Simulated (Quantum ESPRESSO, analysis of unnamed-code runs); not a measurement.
Entries from a set of simulations; values are calculated unless marked as measured. Some values are withheld and marked by numbers in brackets.

### Vibrations at F_As in BAs (F-43m) from displaced atoms (Quantum ESPRESSO)

The cell holds 64 atoms: 32 B, 31 As and 1 F. Its edges and angles: a = 9.639 Å, b = 9.639 Å, c = 9.639 Å, α = 90.0°, β = 90.0°, γ = 90.0°. It derives from BAs. Nearest the centre at fractional (0.375, 0.375, 0.375): F8 at 0.72 Å, B34 at 2.13 Å, B57 at 2.43 Å, B12 at 2.44 Å, B19 at 2.44 Å, As46 at 3.40 Å, As15 at 3.40 Å, As53 at 3.40 Å. The cell carries charge +2.

* method: Quantum ESPRESSO plane-wave DFT, PBE, GBRV 1.5 PBE potentials; relaxation of all atoms of a defect supercell at fixed charge in a uniform background (and 2 further levels or steps)
* program: Quantum ESPRESSO 7.5 and analysis of the unnamed code runs 0.2.0
* settings of one run: cutoff 612.256 eV, 136 bands, valence As: 5.0, F: 7.0, B: 3.0 e, potential kinds As: us, F: us, B: us
* cost: 31 runs, 43 min in all on 4 MPI ranks of Arm Neoverse V2, shared host (the runs of this entry)
* notes: The cell carries charge +2 in a uniform background. Limits: harmonic modes at zero temperature, one cell at the zone centre, and PBE’s own bond lengths, which move frequencies by a few per cent; hydrogen in a bridge or a short hydrogen bond is strongly anharmonic, and modes on the outer displaced atoms depend on the cut.
* atoms displaced: 5
* highest modes: [1]
* highest mode lies on: [2]

**Question.** What are the withheld values?

[1] highest modes (B32As31F (F_As)): 954, 721, 719 (2 modes), 706 (3 modes) cm⁻¹. The highest mode lies at 954 cm⁻¹, with a share of 0.69 on B34.
[2] highest mode lies on (B32As31F (F_As)): B34, share 0.69. The highest mode lies at 954 cm⁻¹, with a share of 0.69 on B34.

[Hosts, paths, dates, database ids (printed as entryN), source tags and the programs' standing remarks are cut or masked in the printed files.]
